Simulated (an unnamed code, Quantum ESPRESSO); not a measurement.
# Band edges of honeycomb BeS, 1 layer under strain, part 3 of 3

How do the band edges of honeycomb BeS, 1 layer move against the vacuum when the sheet is stretched?

Quantum ESPRESSO 7.5; plane-wave DFT, PBE, GBRV ultrasoft pseudopotentials; geometry by the unnamed code with PAW datasets.

So far: Set-up; Relaxation with the unnamed code; Running the series; The script: PBE, PseudoDojo norm-conserving.

**5. The script, with maxstep = 4**

One more run, with a changed input.

Level of this step: plane-wave DFT, PBE, GBRV ultrasoft pseudopotentials (Quantum ESPRESSO 7.5).

Input file run.py:

```python
import json
import numpy as np
from ase import Atoms
from ase.calculators.espresso import Espresso, EspressoProfile

profile = EspressoProfile(command='mpirun -n 2 pw.x -nk 2', pseudo_dir='../pseudo')
pseudopotentials = {'Be': 'be_pbe_v1.4.uspp.F.UPF', 'S': 's_pbe_v1.4.uspp.F.UPF'}
system = {'ecutwfc': 40, 'ecutrho': 200, 'occupations': 'smearing', 'smearing': 'fd', 'degauss': 0.002}


def calculator(name, kpts, **extra):
    data = dict(control=dict(tprnfor=True, verbosity='high', disk_io='none'),
                system=system | extra,
                electrons=dict(conv_thr=1e-09, mixing_beta=0.4, mixing_mode='plain',
                               electron_maxstep=4))
    return Espresso(profile=profile, directory=name, pseudopotentials=pseudopotentials, kpts=kpts, input_data=data)


def centre(atoms):
    z = atoms.positions[:, 2]
    atoms.positions[:, 2] -= (z.max() + z.min()) / 2  # ESM wants the slab about z = 0
    return atoms

sheet = Atoms(
    ['S', 'Be'],
    scaled_positions=[
        [0.6666666667, 0.3333333333, 0.4999998733],
        [0.3333333333, 0.6666666667, 0.5000001267]],
    cell=[
        [3.454354386235, 0.000000000000, 0.000000000000],
        [-1.727177193117, 2.991558652153, 0.000000000000],
        [0.000000000000, 0.000000000000, 15.000000000000]],
    pbc=True)

rows = []
for strain in [-0.03, -0.015, 0.0]:
    atoms = sheet.copy()
    atoms.set_cell(sheet.cell.array * [[1 + strain], [1 + strain], [1]], scale_atoms=True)
    atoms = centre(atoms)
    atoms.calc = calculator(f's{strain:+.3f}', (12, 12, 1), assume_isolated='esm', esm_bc='bc1', nbnd=9)
    energy = atoms.get_potential_energy()
    levels = np.array([atoms.calc.get_eigenvalues(kpt=i) for i in range(len(atoms.calc.get_ibz_k_points()))])
    top, bottom = levels[:, 4].max(), levels[:, 5].min()
    direct = (levels[:, 5] - levels[:, 4]).min()
    rows.append([strain, energy, top, bottom, direct])
    print(f'strain {strain:+.3f}: E = {energy:.5f} eV, valence top {top:.3f}, conduction bottom {bottom:.3f}, '
          f'gap {bottom - top:.3f}, least direct gap {direct:.3f} eV')

x, energy, top, bottom, direct = np.array(rows).T
area = np.linalg.norm(np.cross(*sheet.cell[:2]))
stiffness = np.polyfit(x, energy, 2)[0] / area * 16.0218  # C11 + C12, heights clamped
print(f'valence and conduction edges move by {np.polyfit(x, top, 1)[0]:.2f} and {np.polyfit(x, bottom, 1)[0]:.2f} eV per unit biaxial strain')
print(f'C11 + C12 with clamped heights: {stiffness:.1f} N/m')
json.dump(dict(rows=rows, stiffness=stiffness), open('result.json', 'w'))
```

Command:

```bash
$ OMP_NUM_THREADS=1 python run.py
```

The program printed:

```text
AssertionError: ((2, 0), 19)
```

The input that ASE wrote for the run that failed, and its log:

```
&CONTROL
   verbosity        = 'high'
   tprnfor          = .true.
   disk_io          = 'none'
   pseudo_dir       = '../pseudo'
/
&SYSTEM
   nbnd             = 9
   ecutwfc          = 40
   ecutrho          = 200
   occupations      = 'smearing'
   degauss          = 0.002
   smearing         = 'fd'
   assume_isolated  = 'esm'
   esm_bc           = 'bc1'
   ntyp             = 2
   nat              = 2
   ibrav            = 0
/
&ELECTRONS
   electron_maxstep = 4
   conv_thr         = 1e-09
   mixing_mode      = 'plain'
   mixing_beta      = 0.4
/
&IONS
/
&CELL
/
&FCP
/
&RISM
/
ATOMIC_SPECIES
S 32.06 s_pbe_v1.4.uspp.F.UPF
Be 9.0121831 be_pbe_v1.4.uspp.F.UPF

K_POINTS automatic
12 12 1  0 0 0

CELL_PARAMETERS angstrom
3.35072375464795 0.00000000000000 0.00000000000000
-1.67536187732349 2.90181189258841 0.00000000000000
0.00000000000000 0.00000000000000 15.00000000000000

ATOMIC_POSITIONS angstrom
S 1.6753618775 0.9672706308 -0.0000019005  
Be -0.0000000002 1.9345412618 0.0000019005
```

```text
Program PWSCF v.7.5 starts
[citation notice left out]

     Parallel version (MPI & OpenMP), running on       2 processor cores
     Number of MPI processes:                 2
     Threads/MPI process:                     1

     MPI processes distributed on     1 nodes
[... 1 line left out ...]

Warning: card &CELL ignored
Warning: card &FCP ignored
Warning: card &RISM ignored

     Current dimensions of program PWSCF are:
     Max number of different atomic species (ntypx) = 10
     Max number of k-points (npk) =  40000
     Max angular momentum in pseudopotentials (lmaxx) =  4
     Message from routine setup:
     using ibrav=0 with symmetry is DISCOURAGED, use correct ibrav instead

     K-points division:     npool     =       2
     Subspace diagonalization in iterative solution of the eigenvalue problem:
     a serial algorithm will be used

     G-vector sticks info
     --------------------
     sticks:   dense  smooth     PW     G-vecs:    dense   smooth      PW
     Sum         559     439    139                47029    33673    5625

     Using Slab Decomposition

     bravais-lattice index     =            0
     lattice parameter (alat)  =       6.3320  a.u.
     unit-cell volume          =     984.2281 (a.u.)^3
     number of atoms/cell      =            2
     number of atomic types    =            2
     number of electrons       =        10.00
     number of Kohn-Sham states=            9
     kinetic-energy cutoff     =      40.0000  Ry
     charge density cutoff     =     200.0000  Ry
     scf convergence threshold =      1.0E-09
     mixing beta               =       0.4000
     number of iterations used =            8  plain     mixing
     Exchange-correlation=  SLA  PW   PBX  PBC
                           (   1   4   3   4   0   0   0)

     Effective Screening Medium Method
     =================================
     Boundary Conditions: Vacuum-Slab-Vacuum
     total charge in unit cell        =   0.0000
     grid points for fit at edges     =        4

[... 10 lines left out ...]
     PseudoPot. # 1 for S  read from file:
     ../pseudo/s_pbe_v1.4.uspp.F.UPF
     Pseudo is Ultrasoft + core correction, Zval =  6.0
     Generated by new atomic code, or converted to UPF format
     Using radial grid of  907 points,  6 beta functions with:
                l(1) =   0
                l(2) =   0
                l(3) =   1
                l(4) =   1
                l(5) =   2
                l(6) =   2
     Q(r) pseudized with  8 coefficients,  rinner =    1.300   1.300   1.300
                                                       1.300   1.300

     PseudoPot. # 2 for Be read from file:
     ../pseudo/be_pbe_v1.4.uspp.F.UPF
     Pseudo is Ultrasoft, Zval =  4.0
     Generated by new atomic code, or converted to UPF format
     Using radial grid of  769 points,  6 beta functions with:
                l(1) =   0
                l(2) =   0
[... 250 lines left out ...]
     Davidson diagonalization with overlap

[... 1 line left out ...]
------------------
     ethr =  1.00E-02,  avg # of iterations =  9.1

     Threshold (ethr) on eigenvalues was too large:
     Diagonalizing with lowered threshold

     Davidson diagonalization with overlap

[... 1 line left out ...]
------------------
     ethr =  6.50E-04,  avg # of iterations =  5.6

     negative rho (up, down):  3.752E-05 0.000E+00

     total energy              =     -52.46306774 Ry
     estimated scf accuracy    <       0.07798288 Ry

     iteration #  2     ecut=    40.00 Ry     beta= 0.40
[... 1 line left out ...]

[... 1 line left out ...]
------------------
[... 1 line left out ...]

     negative rho (up, down):  2.670E-05 0.000E+00

[... 1 line left out ...]

     total energy              =     -52.46006311 Ry
     estimated scf accuracy    <       0.01954018 Ry

     iteration #  3     ecut=    40.00 Ry     beta= 0.40
[... 1 line left out ...]

[... 1 line left out ...]
------------------
     c_bands:  1 eigenvalues not converged
     c_bands:  1 eigenvalues not converged
[... 1 line left out ...]

     negative rho (up, down):  3.538E-05 0.000E+00

[... 1 line left out ...]

     total energy              =     -52.46465217 Ry
     estimated scf accuracy    <       0.00161043 Ry

     iteration #  4     ecut=    40.00 Ry     beta= 0.40
[... 1 line left out ...]

[... 1 line left out ...]
------------------
     c_bands:  2 eigenvalues not converged
     c_bands:  1 eigenvalues not converged
     c_bands:  1 eigenvalues not converged
     c_bands:  1 eigenvalues not converged
     c_bands:  1 eigenvalues not converged
     c_bands:  2 eigenvalues not converged
[... 1 line left out ...]

     negative rho (up, down):  4.767E-05 0.000E+00

[... 1 line left out ...]

     total energy              =     -52.46608020 Ry
     estimated scf accuracy    <       0.00018349 Ry

     End of self-consistent calculation

     convergence NOT achieved after   4 iterations: stopping
     Message from routine punch:
     Nothing written, as per user request (disk_io='none')

[... 1 line left out ...]

[... 1 line left out ...]

[... 1 line left out ...]

[... 3 lines left out ...]

[... 1 line left out ...]

[... 2 lines left out ...]

[... 1 line left out ...]

[... 1 line left out ...]

=------------------------------------------------------------------------------=
   JOB DONE.
=------------------------------------------------------------------------------=
```

The run stopped without converging, so none of its numbers is a property of the system.

The fault put into the input: too few SCF iterations (maxstep = 4).

More iterations help only where the error still falls; otherwise the mixing, the start or the set-up has to change.

**6. Worked from the printed numbers**

Under equal strain ε in the plane, E = A (C11 + C12) ε². From the points at ±1.5 %: d²E/dε² = (17.81 + 14.20 − 2 × 0.00) meV / 0.015² = 142 eV, and 142/(2 × 10.334 Å²) × 16.02 = 110 N/m.

**7. Outcome**

```yaml
c11_c12_heights_clamped_pbe_gbrv_ultrasoft: 111 N/m
gap_on_the_mesh_at_zero_strain_pbe_gbrv_ultrasoft: 4.48 eV
valence_top_below_the_vacuum_at_zero_strain_pbe_gbrv_ultrasoft: 6.42 eV
shift_of_the_valence_top_per_unit_biaxial_strain_pbe_gbrv_ultrasoft: -0.3 eV
shift_of_the_conduction_bottom_per_unit_biaxial_strain_pbe_gbrv_ultrasoft: -0.3 eV
c11_c12_heights_clamped_pbe_pseudodojo_norm_conserving: 111 N/m
gap_on_the_mesh_at_zero_strain_pbe_pseudodojo_norm_conserving: 4.47 eV
valence_top_below_the_vacuum_at_zero_strain_pbe_pseudodojo_norm_conserving: 6.42 eV
shift_of_the_valence_top_per_unit_biaxial_strain_pbe_pseudodojo_norm_conserving: -0.2 eV
shift_of_the_conduction_bottom_per_unit_biaxial_strain_pbe_pseudodojo_norm_conserving: -0.3 eV
```

**Reading.** The sheet's biaxial stiffness comes to 111 N/m and its gap at zero strain to 4.48 eV (PBE, GBRV ultrasoft). From −3 % to +3 % the gap on the mesh goes from 4.46 to 4.46 eV; it is indirect at every strain. Semilocal gaps are too small.

[Logs are printed without paths, hosts, clocks, repeated set-up lines and the standing remarks that a program may print on its own settings, such as how far it seeks lower states.]

[Hosts, paths, dates, database ids (printed as entryN), source tags and the programs' standing remarks are cut or masked in the printed files.]

[Maps of the electrostatic potential energy from the unnamed code leave out the sawtooth potential of an applied field or a dipole correction, so their vacuum need not be flat; planar profiles and work functions include it.]
